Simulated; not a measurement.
# Photoemission of amorphous In2O3, part 2 of 2

Aim: make a small model of amorphous In2O3 and see how disorder spreads its core levels and valence spectrum. Spin–orbit coupling is left out of the bands throughout.

DFT, PBE, plane-wave PAW, scalar-relativistic; PAW set soft_1.

So far. Step 5 (Dynamics at 300 K): Beyond half the shortest lattice vector, 4.0 Å, g(r) counts periodic images.

### Step 7. Valence states

The base run gives the projected DOS, from which the spectra are built.

input.yaml

```yaml
crystal:
  lattice:
    - [7.9594452596, 0.0, 0.0]
    - [0.0, 7.9594452596, 0.0]
    - [0.0, 0.0, 7.9594452596]
  atoms:
    - { symbol: In, position: [0.3141609476, 0.4288581209, 0.2993183371] }
    - { symbol: In, position: [0.2772896453, 1.0957512765, 0.6008064109] }
    - { symbol: In, position: [-0.0159076773, 0.8460682075, 0.8724916706] }
    - { symbol: In, position: [0.5924250012, 0.1652983834, 0.29817244] }
    - { symbol: In, position: [0.9737483878, 0.4656653104, 0.9557381111] }
    - { symbol: In, position: [0.6767011616, 0.6504728575, 0.2165148084] }
    - { symbol: In, position: [0.2175124965, 0.1649331777, 0.9983559165] }
    - { symbol: In, position: [0.2365814826, 0.7911062164, 0.2982856445] }
[... 23 atom lines left out ...]
    - { symbol: O, position: [0.3256035633, 0.1672857805, 0.2467971075] }
    - { symbol: O, position: [0.2263706919, 0.3531832226, 0.5594800092] }
    - { symbol: O, position: [0.4479713743, 0.7606088048, 0.1501050773] }
    - { symbol: O, position: [0.3902066439, 0.6495724203, 0.4776115365] }
kpoints:
  mp_grid: { grid: [2, 2, 2] }
scf:
  occupations: { method: fermi_dirac, width: 0.03 }
  n_extra_bands: 25
hamiltonian:
  xc: pbe
  pseudopotentials: { kind: paw, paw: { folder: soft_1 } }
output:
  forces: true
  stress: true
  dos:
    projected:
      site_lists:
        In: [0, 1, 2, 3, 4, 5, 6, 7, 8, 9, 10, 11, 12, 13]
        O: [14, 15, 16, 17, 18, 19, 20, 21, 22, 23, 24, 25, 26, 27, 28, 29, 30, 31, 32, 33, 34]
    de: 0.05
    e_range: [-30, 12]
    method: { smearing: { sigma: 0.15, scheme: gaussian } }
  write_density: true
  write_potential: true
  elf: true
  volumetric_format: npy
```

Started as:

```console
> dft run input.yaml --threads 8 --pin off --max-ram 23552MiB --backend cpu --events-out ev --progress --plain --runs-dir out
```

The job ended after 8.3 s (8 threads of Intel Xeon at 2.60GHz (Ice Lake), shared host; peak memory 3.1 GiB; 62 s of CPU time).

A gap read on the k-mesh alone can miss the band edges.

Numbers from this step:

| Property | Result |
| --- | --- |
| pressure | 6.081 GPa |
| gap on the k-mesh | 0.7882 eV |
| zero of energy | valence-band maximum |
| share of occupied states in no projected shell | 0.0032 of the occupied states in the window |

The DOS has structure finer than the step of the table below, so its rows give means over 1 eV, whole bins alone (the curve runs from -20.0 to 7.74 eV). Peaks (eV: height): total -17.0: 50.1, -12.5: 173, -0.6: 41.1; In 4d -12.5: 169; O 2p -0.6: 38.8; In 5p -17.0: 5.82, -3.0: 3.32, 7.5: 7.17; In 5s -17.3: 2.03, -5.0: 4.74, 5.0: 5.11, 6.2: 3.99.

The DOS by E, zero at the valence-band maximum; means over each step; values in states/eV/cell:

```csv
E (eV),total,In 4d,O 2p,In 5p,In 5s,O 2s
-19,0,0,0,0,0,0
-18,3.62,0.243,0.0123,0.459,0.355,2.54
-17,35.9,3.93,0.144,4.28,1.22,26.2
-16,2.53,0.278,0.00774,0.316,0.0310,1.89
-15,0,0,0,0,0,0
-14,0,0,0,0,0,0
-13,49.8,48.1,1.34,0.143,0.0634,0.168
-12,80.9,77.0,1.09,0.597,0.185,1.99
-11,9.23,7.51,0.115,0.148,0.0437,1.40
-10,0,0,0,0,0,0
-9,0,0,0,0,0,0
-8,0,0,0,0,0,0
-7,0,0,0,0,0,0
-6,2.01,0.0484,1.20,0.0946,0.626,0.0334
-5,14.4,0.315,8.81,0.789,4.02,0.440
-4,12.7,0.245,8.39,1.41,2.11,0.509
-3,20.7,0.403,15.6,3.23,0.836,0.512
-2,25.5,0.506,21.4,2.64,0.397,0.370
-1,34.7,0.760,31.9,1.36,0.177,0.260
0,15.8,0.342,15.0,0.178,0.0369,0.0528
1,0.247,0.00103,0.0349,0.00385,0.150,0.0547
2,1.02,0.00400,0.328,0.161,0.340,0.170
3,2.92,0.0109,0.953,0.541,0.926,0.444
4,4.48,0.0145,1.40,0.944,1.49,0.537
5,10.9,0.0306,3.19,2.23,4.26,0.884
6,10.4,0.0249,2.54,3.11,3.71,0.599
7,11.2,0.0280,1.93,5.90,1.98,0.664
```

This run's widths, added to any smearing of the DOS itself: Gaussian 0.15 eV, Lorentzian 0.1 eV plus 0.08 an eV of depth. The intensity by binding energy, zero at the valence-band maximum; values in % of the maximum within 13 eV:

```csv
binding energy (eV),21.2 eV,60 eV,1486.7 eV,5414.7 eV
-1,1.81,0.703,0.300,0.359
0,39.1,10.4,1.21,1.24
1,84.1,22.1,2.64,3.21
2,57.3,15.1,2.38,3.92
3,43.5,11.7,2.55,5.18
4,23.6,6.86,2.36,6.16
5,22.3,6.87,2.92,8.63
6,5.02,2.39,1.51,2.81
7,1.22,1.76,1.56,1.84
8,0.624,2.34,2.25,2.42
9,0.396,3.81,3.78,3.93
10,0.286,7.92,7.96,8.15
11,0.268,26.2,26.5,27.0
12,-,82.6,82.9,83.2
13,-,61.2,61.1,61.2
14,-,14.5,14.7,15.2
15,-,6.58,7.06,8.03
16,-,6.24,7.79,10.8
17,-,9.11,12.6,19.3
18,-,4.48,6.11,9.40
19,-,1.99,2.53,3.64
```

Maxima picked by a test of local sharpness, so broad peaks and shoulders can be missing; peaks within 0.45 eV of a curve's cut are left out. Valence peaks, by row:

```csv
photon energy (eV),binding energy (eV),height (% of the maximum within 13 eV),main shell,its share (%)
21.2,4.539,24.4,O 2p,97.7
21.2,0.5889,100,O 2p,99.52
60,16.89,9.196,In 4d,50.87
60,12.39,100,In 4d,98.71
60,4.589,7.327,O 2p,80.04
60,0.5889,26.25,O 2p,93.32
1487,16.94,12.66,O 2s,59.4
1487,12.39,100,In 4d,99.09
5415,16.94,19.39,O 2s,65.55
5415,12.39,100,In 4d,98.21
5415,4.839,8.828,In 5s,75.03
```

Shapes are the site's partial DOS without matrix elements, which overweights lines from ligand s bands. Intensity against emission energy less the core level's binding energy, zero at the valence-band maximum; read off at these points; values in % of the unpolarised maximum:

```csv
emission energy less the core level's binding energy (eV),O K,"O K, E along x","O K, E along y","O K, E along z"
-19.0,0.121,0.125,0.122,0.117
-18.0,0.198,0.210,0.198,0.185
-17.0,0.324,0.348,0.317,0.306
-16.0,0.286,0.297,0.285,0.275
-15.0,0.350,0.353,0.354,0.344
-14.0,0.715,0.715,0.728,0.703
-13.0,2.58,2.56,2.63,2.54
-12.0,2.63,2.62,2.66,2.62
-11.0,1.03,1.03,1.02,1.05
-10.0,0.589,0.588,0.589,0.589
-9.0,0.599,0.601,0.600,0.597
-8.0,0.823,0.829,0.820,0.820
-7.0,1.51,1.54,1.48,1.50
-6.0,5.80,6.21,5.46,5.73
-5.0,22.7,22.4,22.8,23.1
-4.0,24.9,24.4,25.7,24.8
-3.0,44.1,43.7,45.0,43.4
-2.0,59.7,62.3,60.7,56.1
-1.0,88.0,89.0,89.5,85.5
-0.7,98.3,101,94.5,99.0
-0.6,99.6,102,94.3,102
0.0,42.9,39.4,37.4,51.8
1.0,2.55,2.52,2.46,2.68
```

Window up to 7.7 eV. Shell moments, by row:

```csv
element,shell,occupied states an atom,centre of occupied part (eV),rms width of occupied part (eV),centre up to the window's top (eV),rms width up to the window's top (eV)
In,5s,0.7213,-6.645,4.891,0.1466,6.813
In,5p,1.117,-7.875,6.737,-1.042,8.587
In,4d,9.981,-12.27,1.675,-12.25,1.754
O,2s,1.73,-15.67,3.556,-13.83,6.815
O,2p,5.003,-2.299,2.253,-1.583,3.12
```

Shapes are the site's partial DOS without matrix elements, which overweights lines from ligand s bands. Emission peaks, by row:

```csv
line,energy (eV),height (%)
O K,-4.539,24.99
O K,-0.5889,100
"O K, E along x",-0.6389,102.8
"O K, E along y",-0.6389,94.85
"O K, E along z",-4.539,26.41
"O K, E along z",-0.5389,103.8
```

The spectra weight each projected shell by its atomic cross section (Dirac–Hartree–Slater) and angular factor, for linear light with the analyser at 10° from the polarisation. Broadening, on top of any smearing of the DOS itself: a Gaussian of 0.15 eV and a Lorentzian of 0.1 eV plus 0.08 times the binding energy (full widths), Fermi edge at 77 K. Curves are cut 10 eV under the photon energy, above any shell that the free atom's threshold puts out of reach, or at the lower edge of the window: 11.2 eV at 21.2 eV, 20 eV at 60 eV, 20 eV at 1486.7 eV and 20 eV at 5414.7 eV. Dipole terms alone, which is rough above 3 keV; no background, satellites or final-state effects.

How the area divides among the shells (%):

```csv
shell,21.2 eV,60 eV,1486.7 eV,5414.7 eV
In 5s,0.0,0.1,1.3,6.6
In 5p,2.0,0.0,0.9,2.8
In 4d,0.0,72.5,88.0,77.0
O 2s,0.0,4.4,8.9,13.3
O 2p,98.0,23.0,0.9,0.3
```

Cross sections used, in Mb an electron:

```csv
shell,21.2 eV,60 eV,1486.7 eV,5414.7 eV
In 5s,0.0079,0.042,5.0e-4,4.3e-5
In 5p,0.37,0.018,2.4e-4,1.4e-5
In 4d,-,3.0,0.0031,5.7e-5
O 2s,-,0.41,9.4e-4,2.4e-5
O 2p,2.7,0.89,6.3e-5,4.6e-7
```

The largest force component on a free atom is 0.043 eV/Å, a little over the usual target of 0.03 eV/Å.

### Step 8. Z+1 stand-in on atom 15

System of this step: In14O20F. The cell holds 35 atoms: 14 In, 1 F and 20 O. Cell: a = 7.959 Å, b = 7.959 Å, c = 7.959 Å, α = 90.0°, β = 90.0°, γ = 90.0°.

An atom with a screened core hole acts much like the next element, so total energies with that element on different sites give core-level shifts.

input.yaml, as its differences from that of step 7:

```diff
@@ -20,3 +20,3 @@
     - { symbol: In, position: [0.5994322749, 0.7876397554, 0.581789178] }
-    - { symbol: O, position: [-0.1650642786, 0.6726220696, 0.015397153] }
+    - { symbol: F, position: [-0.1650642786, 0.6726220696, 0.015397153] }
     - { symbol: O, position: [0.0685246, 0.0811484592, 0.7713903473] }
@@ -45,3 +45,3 @@
   occupations: { method: fermi_dirac, width: 0.03 }
-  n_extra_bands: 25
+  n_extra_bands: 27
 hamiltonian:
@@ -52,13 +52 @@
   stress: true
-  dos:
-    projected:
-      site_lists:
-        In: [0, 1, 2, 3, 4, 5, 6, 7, 8, 9, 10, 11, 12, 13]
-        O: [14, 15, 16, 17, 18, 19, 20, 21, 22, 23, 24, 25, 26, 27, 28, 29, 30, 31, 32, 33, 34]
-    de: 0.05
-    e_range: [-30, 12]
-    method: { smearing: { sigma: 0.15, scheme: gaussian } }
-  write_density: true
-  write_potential: true
-  elf: true
-  volumetric_format: npy
```

It took 6 s on 8 threads; peak memory 3.2 GiB.

This run has no spin polarisation although its electron count is odd.

Numbers from this step:

```yaml
free_energy: -90522.8992 eV
energy_at_zero_smearing: -90522.8965 eV
smearing_term_ts: 0.005546 eV
fermi_energy: 9.687 eV
pressure: 7.733 GPa
```

Forces of up to 2.29 eV/Å remain, so this geometry is not at rest at this level.

### Step 9. Z+1 stand-in on atom 16

System of this step: In14O20F. The cell holds 35 atoms: 14 In, 20 O and 1 F. Cell: a = 7.959 Å, b = 7.959 Å, c = 7.959 Å, α = 90.0°, β = 90.0°, γ = 90.0°.

The same swap on atom 16.

input.yaml, as its differences from that of step 8:

```diff
@@ -20,4 +20,4 @@
     - { symbol: In, position: [0.5994322749, 0.7876397554, 0.581789178] }
-    - { symbol: F, position: [-0.1650642786, 0.6726220696, 0.015397153] }
-    - { symbol: O, position: [0.0685246, 0.0811484592, 0.7713903473] }
+    - { symbol: O, position: [-0.1650642786, 0.6726220696, 0.015397153] }
+    - { symbol: F, position: [0.0685246, 0.0811484592, 0.7713903473] }
     - { symbol: O, position: [0.1164624439, -0.083560503, 0.0899556938] }
```

It took 5.8 s on 8 threads; peak memory 3.2 GiB.

This step gave:

| Quantity | Value |
| --- | --- |
| free energy | -90522.8552 eV |
| energy at zero smearing | -90522.8519 eV |
| smearing term TS | 0.006543 eV |
| Fermi energy | 9.728 eV |
| pressure | 7.788 GPa |

The run ends at a pressure of 7.79 GPa, with forces up to 2.2 eV/Å.

### Step 10. Z+1 stand-in on atom 17

System of this step: In14O20F. The cell holds 35 atoms: 14 In, 20 O and 1 F. Cell: a = 7.959 Å, b = 7.959 Å, c = 7.959 Å, α = 90.0°, β = 90.0°, γ = 90.0°.

The same swap on atom 17.

input.yaml, as its differences from that of step 9:

```diff
@@ -21,4 +21,4 @@
     - { symbol: O, position: [-0.1650642786, 0.6726220696, 0.015397153] }
-    - { symbol: F, position: [0.0685246, 0.0811484592, 0.7713903473] }
-    - { symbol: O, position: [0.1164624439, -0.083560503, 0.0899556938] }
+    - { symbol: O, position: [0.0685246, 0.0811484592, 0.7713903473] }
+    - { symbol: F, position: [0.1164624439, -0.083560503, 0.0899556938] }
     - { symbol: O, position: [0.5106186254, 0.6914442439, 0.8048185879] }
```

Elapsed: 6 s, on 8 threads; peak memory 3.2 GiB.

This step gave:

* free energy: -90522.7536 eV
* energy at zero smearing: -90522.7511 eV
* smearing term TS: 0.004863 eV
* Fermi energy: 9.732 eV
* pressure: 7.806 GPa

The run ends at a pressure of 7.81 GPa, with forces up to 2.2 eV/Å.

### Step 11. Shifts from the Z+1 runs

An atom with a screened core hole acts like the next element, so the difference of two such total energies is the shift between the two sites; positive is more bound. Shifts count from the last listed atom of each element.

```csv
atom,region,replaced by,shell meant,free energy (eV),shift (eV)
O15,-,F,1s,-90522.899,-0.15
O16,-,F,1s,-90522.855,-0.10
O17,-,F,1s,-90522.754,+0.00
```

The stand-in's nearest image is 8.0 Å away. The method gives no absolute levels and the same shift for every shell of an atom.

### Step 12. Summary of results

- strongest listed peak within 13 eV of the zero, at 1486.7 eV: 12.4 eV binding, mostly In 4d
- strongest listed peak within 13 eV of the zero, at 21.2 eV: 0.6 eV binding, mostly O 2p
- spread of the O level over the listed sites: 0.15 eV

What this shows: Over the listed sites the core levels spread as follows: O 0.15 eV. At 21.2 eV the valence spectrum has its highest listed peak within 10.8 eV at 0.6 eV (O 2p). At 1486.7 eV the valence spectrum has its highest listed peak within 13 eV at 12.4 eV (In 4d). The shell named is the one with most of the intensity, cross sections included, not always the one with most states there. Semilocal functionals put filled localised shells such as In 4d too near the top of the filled states. The spectra rest on a 2×2×2 mesh, so closely spaced maxima can be ripples of the mesh. Spin–orbit coupling is left out, which matters for the heavy atoms here. The dynamics last under a picosecond in a cell of a few dozen atoms, so the model holds more coordination defects than a real glass, and only a few sites got holes.

[Logs are printed without paths, hosts, clocks, repeated set-up lines and the standing remarks that a program may print on its own settings, such as how far it seeks lower states.]

[Hosts, paths, dates, database ids (printed as entryN), source tags and the programs' standing remarks are cut or masked in the printed files.]

[Maps of the electrostatic potential energy from the program leave out the sawtooth potential of an applied field or a dipole correction, so their vacuum need not be flat; work functions include it.]
